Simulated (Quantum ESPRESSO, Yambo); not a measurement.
# Quasiparticle gap of HgIBr (1T monolayer (Janus)) in Yambo, part 3 of 3

Aim: the G0W0 gap of HgIBr (1T monolayer (Janus)) on PBE, step by step.

Quantum ESPRESSO 7.5 and Yambo 5.3.0; PBE and many-body steps on it, plane waves. Known limits of the many-body steps: not at the basis limit; no spin-orbit coupling.

So far. Step 3 (Bands along the symmetry lines): The gap is 1.642 eV, −0.015 eV from the run before at this level. Step 4 (Empty states on the mesh, 6×6×1 mesh, 98 bands): On this mesh the gap is 1.642 eV.

**6. Screening and self-energy, 6×6×1 mesh, 98 bands, screening to 74.8 eV**

G0W0 replaces the xc potential by the self-energy, built once from these orbitals. Only a window of levels is corrected, while the sums run over the empty bands that the input names.

This step: G0W0 on PBE, plane waves, norm-conserving pseudopotentials.

The input, gw1.in:

```
HF_and_locXC
gw0
dyson
ppa
em1d
rim_cut
rim_w
RandQpts= 3000000
RandGvec= 100 RL
CUTGeo= "slab z"
RandGvecW= 9 RL
EXXRLvcs= 76 Ry
VXCRLvcs= 304 Ry
Chimod= "HARTREE"
% BndsRnXp
 1 | 98 |
%
NGsBlkXp= 5.5 Ry
% LongDrXp
 1 | 1 | 0 |
%
% GbndRnge
 1 | 98 |
%
DysSolver= "n"
ExtendOut
PPAPntXp= 27.21138 eV
% QPkrange
 1 | 7 | 22 | 36 |
%
```

Command:

```
$ OMP_NUM_THREADS=1 mpirun -n 4 yambo -F gw1.in -J gw1 -C gw1 > gw1.log
```

The program printed:

```text
 Yambo, version 5.3.0

 [02] CORE Variables Setup
 =========================

  [... cell, symmetries and grids as in the set-up ...]

  [02.05] Energies & Occupations
  ==============================

  [X] === General ===
  [X] Electronic Temperature                        :  0.000000  0.000000 [eV K]
  [X] Bosonic    Temperature                        :  0.000000  0.000000 [eV K]
  [X] Finite Temperature mode                       : no
  [X] El. density                                   :  0.26245E+24 [cm-3]
  [X] Fermi Level                                   : -0.780570 [eV]

  [X] === Gaps and Widths ===
  [X] Conduction Band Min                           :  1.641968 [eV]
  [X] Valence Band Max                              :  0.000000 [eV]
  [X] Filled Bands                                  :  31
  [X] Empty Bands                                   :   32   98
  [X] Direct Gap                                    :  1.656566 [eV]
  [X] Direct Gap localized at k                     :  1
  [X] Indirect Gap                                  :  1.641968 [eV]
  [X] Indirect Gap between kpts                     :   1   4
  [X] Last valence band width                       :  0.490953 [eV]
  [X] 1st conduction band width                     :  0.559780 [eV]

 [03] Transferred momenta grid and indexing
 ==========================================

 IBZ Q-points                                      :   7
 BZ  Q-points                                      :   36

 K/Q-points units:
 rlu = crystal or reduced units; cc = cartesian coordinates; iku = interal k-units

 Q [1]          [rlu]:  0.000000  0.000000  0.000000
 Q [2]          [rlu]:  0.20172E-16  0.16667       0.0000
 Q [3]          [rlu]:  0.40344E-16  0.33333       0.0000
 Q [4]          [rlu]: -0.60516E-16 -0.50000       0.0000
 Q [5]          [rlu]:  0.166667  0.166667  0.000000
 Q [6]          [rlu]:  0.166667  0.333333  0.000000
 Q [7]          [rlu]:  0.333333  0.333333  0.000000

 [04] Coloumb potential Random Integration (RIM)
 ===============================================

 Performing RIM of v_slab

  [04.01] RIM initialization
  ==========================

  * Diagonal components only detected *

  8 x (sBL volume)        :  0.034577 [a.u.]
  sBZ random points       :  3000000
  Points outside the sBZ  :  24001124
  RL volume               :  0.155596 [a.u.]
  Integrated volume       :  0.155588 [a.u.]

  [04.02] RIM integrals
  =====================

  Gamma point sphere radius             :  0.035232 [a.u.]
  Points outside the sphere             :  2398760
  [Int_sBZ(q=0) 1/q^2]*(Vol_sBZ)^(-1/3) =:  7.416161
                                 should be <:  7.795600

  Summary of Coulomb integrals for non-metallic bands |Q|[au] RIM/Bare

  Q [1] 0.100000E-4 0.951327 * Q [2] 0.150050 0.966054
  Q [5] 0.259895 1.014281 * Q [3] 0.300101 1.017096
  Q [6] 0.396996 1.015519 * Q [4] 0.450151 1.013628
  Q [7] 0.519790 1.010763
  Non-periodic chartesian directions : none
  Optical renormalization            :  28.34589 [au]
  Polarizability dimension           : length

 [05] Coloumb potential CutOffslab
 =================================

 Cut directionsZ
 Slab Cutoff:Z
 Symmetry test passed : yes

 [06] Dipoles
 ============

  [06.01] Setup: observables and procedures
  =========================================

  [WARNING] [x,Vnl] slows the Dipoles computation. To neglect it rename the ns.kb_pp file

 [07] Dynamic Dielectric Matrix (PPA)
 ====================================

 [WR./gw1//ndb.pp]---------------------------------------------------------------
  Brillouin Zone Q/K grids (IBZ/BZ)                :    7   36    7   36
  RL vectors                                       :  20933 [WF]
  Coulomb cutoff potential                         : slab z
  Electronic Temperature                           :  0.000000 [K]
  Bosonic    Temperature                           :  0.000000 [K]
  PPA    diel. fun.  energies                      : Perdew, Burke & Ernzerhof(X)+Perdew, Burke & Ernzerhof(C)
  wavefunctions                                    : Perdew, Burke & Ernzerhof(X)+Perdew, Burke & Ernzerhof(C)
  Global Gauge                                     : length
  X matrix size                                    :   425
  X band range                                     :    1   98
  X e/h energy range                               : -1.000000 -1.000000 [eV]
  X Time ordering                                  : R
  X Hxc Kernel                                     : HARTREE
  X Drude frequency                                :  0.000000  0.000000
  X poles                                          :  100.0000 [o/o]
  RL vectors in the sum                            :  20933
  [r,Vnl] included                                 : yes
  Field direction                                  :  0.707107E-5  0.707107E-5   0.00000
  BZ energy Double Grid                            : no
  BZ energy DbGd points                            : 0
  BZ Q point size factor                           : -1.000000
  X Optical Averaged directions                    : none

 [08] Local Exchange-Correlation + Non-Local Fock
 ================================================

 [VXC] Plane waves :  142885
 [EXS] Plane waves :  17899

 QP @ state[ 1 ] K range:   1   7
 QP @ state[ 1 ] b range:   22   36

 [xc] Functional : Perdew, Burke & Ernzerhof(X)+Perdew, Burke & Ernzerhof(C)
 [xc] LIBXC used to calculate xc functional
  PP Number of Atomic Species                      :  3
  NLCC RL compoments                               :  142885
  PP Number of Atomic Species                      :  3
  NLCC RL compoments                               :  142885

 [xc] E_xc :  -48.08521 [Ha]
      E_xc :  -96.17042 [Ry]

  Local XC kind (lXC) : Perdew, Burke & Ernzerhof(X)+Perdew, Burke & Ernzerhof(C)
  Non-Local XC kind (nlXC) : Hartree-Fock

  Corrections @ K [1] :  [eV]
 <22|nlXC|22> = -28.05467  0.55640E-18 <22|lXC|22> = -21.53204  0.000000
 <23|nlXC|23> = -27.35286 -0.64144E-18 <23|lXC|23> = -21.08178  0.37763E-15
 <24|nlXC|24> = -28.86906  0.48803E-17 <24|lXC|24> = -22.54801 -0.37763E-15
 <25|nlXC|25> = -28.86906  0.14446E-17 <25|lXC|25> = -22.54802  0.18882E-15
 <26|nlXC|26> = -17.89982  0.96423E-17 <26|lXC|26> = -13.95108  0.000000
 <27|nlXC|27> = -17.66807 -0.86336E-17 <27|lXC|27> = -13.47815 -0.18882E-15
 <28|nlXC|28> = -19.43848 -0.57209E-17 <28|lXC|28> = -14.90019 -0.47204E-16
 <29|nlXC|29> = -19.43848  0.48428E-17 <29|lXC|29> = -14.90019 -0.18882E-15
 <30|nlXC|30> = -17.70278 -0.55317E-17 <30|lXC|30> = -14.96392  0.000000
 <31|nlXC|31> = -17.70278 -0.84249E-17 <31|lXC|31> = -14.96390  0.11801E-16
[...]
Corrections @ K [2] :  [eV]
[...]
Corrections @ K [3] :  [eV]
[...]
Corrections @ K [4] :  [eV]
[...]
Corrections @ K [5] :  [eV]
[...]
Corrections @ K [6] :  [eV]
[...]
Corrections @ K [7] :  [eV]
[...]
<32|nlXC|32> = -10.85156  0.49258E-18 <32|lXC|32> = -13.89506 -0.47204E-16
 <33|nlXC|33> = -5.762220  0.14378E-17 <33|lXC|33> = -9.669738  0.94408E-16
 <34|nlXC|34> = -5.743087 -0.67265E-18 <34|lXC|34> = -9.925811 -0.94408E-16
 <35|nlXC|35> = -5.723339 -0.36628E-18 <35|lXC|35> = -9.997766  0.94408E-16
 <36|nlXC|36> = -3.894722  0.66606E-18 <36|lXC|36> = -7.646006  0.000000

  [08.01] Hartree-Fock occupations report
  =======================================

  [Hartree-Fock] === General ===
  [Hartree-Fock] Electronic Temperature             :  0.000000  0.000000 [eV K]
  [Hartree-Fock] Bosonic    Temperature             :  0.000000  0.000000 [eV K]
  [Hartree-Fock] Finite Temperature mode            : no
  [Hartree-Fock] El. density                        :  0.26245E+24 [cm-3]
  [Hartree-Fock] Fermi Level                        : -0.780570 [eV]

  [Hartree-Fock] === Gaps and Widths ===
  [Hartree-Fock] Conduction Band Min                :  4.365581 [eV]
  [Hartree-Fock] Valence Band Max                   : -2.738880 [eV]
  [Hartree-Fock] Filled Bands                       :  31
  [Hartree-Fock] Empty Bands                        :   32   98
  [Hartree-Fock] Direct Gap                         :  7.104461 [eV]
  [Hartree-Fock] Direct Gap localized at k          :  1
  [Hartree-Fock] Indirect Gap                       :  7.104461 [eV]
  [Hartree-Fock] Indirect Gap between kpts          :  1  1
  [Hartree-Fock] Last valence band width            :  1.320565 [eV]
  [Hartree-Fock] 1st conduction band width          :  0.865834 [eV]

 [09] Dyson equation: Newton solver
 ==================================

  [09.01] RIM-W interpolation
  ===========================

  [WARNING] RIM-W works only for 2D semiconductors with slab cutoff
  Found compatible q grid: 2D
  q_min[ 1 ]:  0.16667      0.21887E-11   0.0000     [rlu]
   0.166667  0.083333  0.000000 [iku]
  q_min[ 2 ]:  0.20172E-16  0.16667       0.0000     [rlu]
   0.20172E-16  0.16667       0.0000     [iku]
  G-vectors :   9
  G-vectors loaded:   61
  Number of interpolated frequencies:  2

  Evaluating coefficients q = 0
  Evaluating coefficients q = 0

  [09.02] RIM-W integrals
  =======================

  8 x (sBL volume)        :  0.034577 [a.u.]
  sBZ random points       :  3000000
  Points outside the sBZ  :  24001124
  RL volume               :  0.155596 [a.u.]
  Integrated volume       :  0.155588 [a.u.]

  [09.03] RIM integrals
  =====================

  Comparison between head Wc = W - v averages: < Wc > [au] RIM-W/RIM

   < -Wc [Q = 1] > 0.226513E-1 0.191569E-4 * < -Wc [Q = 2] > 0.004890 0.004751
   < -Wc [Q = 3] > 0.001021 0.001006 * < -Wc [Q = 4] > 0.361238E-3 0.357658E-3
   < -Wc [Q = 5] > 0.001452 0.001429 * < -Wc [Q = 6] > 0.508817E-3 0.504342E-3
   < -Wc [Q = 7] > 0.249995E-3 0.248839E-3

  Comparison between head Wc = W - v averages: < Wc > [au] RIM-W/RIM

   < -Wc [G = 1,G`=0] > 0.226513E-1 0.191569E-4 * < -Wc [G = 2,G`=0] >-0.001297 0.000000
   < -Wc [G = 3,G`=0] >-0.001297 0.000000 * < -Wc [G = 4,G`=0] >-0.265083E-4  0.00000
   < -Wc [G = 5,G`=0] >-0.265159E-4  0.00000 * < -Wc [G = 6,G`=0] > 0.115211E-3  0.00000
   < -Wc [G = 7,G`=0] > 0.115218E-3  0.00000 * < -Wc [G = 8,G`=0] >-0.137197E-4  0.00000
   < -Wc [G = 9,G`=0] >-0.137202E-4  0.00000

 [10] G0W0 (W PPA)
 =================

 [  GW  ] Bands range     :    1   98
 [GW/PPA] G damping       :  0.100000 [eV]

 QP @ state[ 1 ] K range:   1   7
 QP @ state[ 1 ] b range:   22   36

  Sc/G bands                                       :    1   98
  Sc/G damping                                     :  0.100000 ev
  Sc bands terminator                              : no
  Sx RL components                                 :  17899

  QP @ state[ 1 ] K range                          :   1   7
  QP @ state[ 1 ] b range                          :   22   36
  GF energies kind                                 : Perdew, Burke & Ernzerhof(X)+Perdew, Burke & Ernzerhof(C)
  GF WF`s kind                                     : Perdew, Burke & Ernzerhof(X)+Perdew, Burke & Ernzerhof(C)
  Xs energies kind                                 : Perdew, Burke & Ernzerhof(X)+Perdew, Burke & Ernzerhof(C)
  Xs WF`s kind                                     : Perdew, Burke & Ernzerhof(X)+Perdew, Burke & Ernzerhof(C)

 [14] Game Over & Game summary
```

Numbers from this step:

| Item | Value |
| --- | --- |
| G0W0 gap on the mesh | 3.091 eV |
| starting gap on the mesh | 1.642 eV |
| k of the valence top | 0, 0, 0 |
| k of the conduction bottom | 0, 0, 0 |
| least direct G0W0 gap on the computed points | 3.091 eV |
| Z at the valence top | 0.7844 |
| Z at the conduction bottom | 0.8107 |

The gap on the mesh goes from 1.64 eV to 3.09 eV, a correction of +1.45 eV.

Limits: finite bands, cutoff and mesh; no spin-orbit coupling. v1 is the top filled band, c1 the lowest empty one. The levels before and after the correction (eV, zero at the valence-band top of each column):

|  | conduction bottom | valence top |
| --- | --- | --- |
| Kohn-Sham | 1.64 | 0.00 |
| G0W0 | 3.09 | 0.00 |

|  | level | energy (eV) |
| --- | --- | --- |
| Kohn-Sham | Γ v4-v3 | -0.982 |
| Kohn-Sham | Γ v2-v1 | 0.000 |
| Kohn-Sham | Γ c1 | 1.657 |
| Kohn-Sham | Γ c2 | 4.552 |
| Kohn-Sham | Γ c3 | 5.872 |
| Kohn-Sham | Γ c4 | 6.326 |
| G0W0 | Γ v4-v3 | -1.823 |
| G0W0 | Γ v2-v1 | 0.000 |
| G0W0 | Γ c1 | 3.091 |
| G0W0 | Γ c2 | 5.877 |
| G0W0 | Γ c3 | 6.526 |
| G0W0 | Γ c4 | 7.073 |

**7. Where the time went**

Times are wall times on the hardware named with each run, good to a factor of about two.

| step | time | memory (GiB) |
| --- | --- | --- |
| ground state | 51 s | 0.82 |
| bands along the symmetry lines | 28 s | 0.66 |
| empty states on the mesh | 47 s | 0.99 |

**8. Summary of results**

```json
{"PBE gap": "1.64 eV, indirect (only 15 meV under the direct gap)", "G0W0 gap on the mesh": "3.09 eV", "GW settings": "6×6×1 mesh, 98 bands, screening to 74.8 eV, Godby-Needs plasmon pole", "known limits": "not at the basis limit; no spin-orbit coupling"}
```

G0W0 moves the gap on the mesh from 1.64 eV to 3.09 eV (+1.45 eV), with Z of 0.78 and 0.81 at the edges. The dearest step here is «screening and self-energy». Bands and cutoff are finite, so the gap is not at the basis limit. The miss can reach some tenths of an eV and take either sign; the mesh is an error of its own. The many-body steps are scalar-relativistic: spin-orbit coupling is not in them.

[Paths, hosts, dates, memory and timing lines, banners, echoed tables and standing remarks are left out of the program output.]

[Logs are printed without paths, hosts, clocks, repeated set-up lines and the standing remarks that a program may print on its own settings, such as how far it seeks lower states.]

[Runs of the session that timed out or met a known fault of the program may be left out.]

[Hosts, paths, dates, database ids (printed as entryN), source tags and the programs' standing remarks are cut or masked in the printed files.]
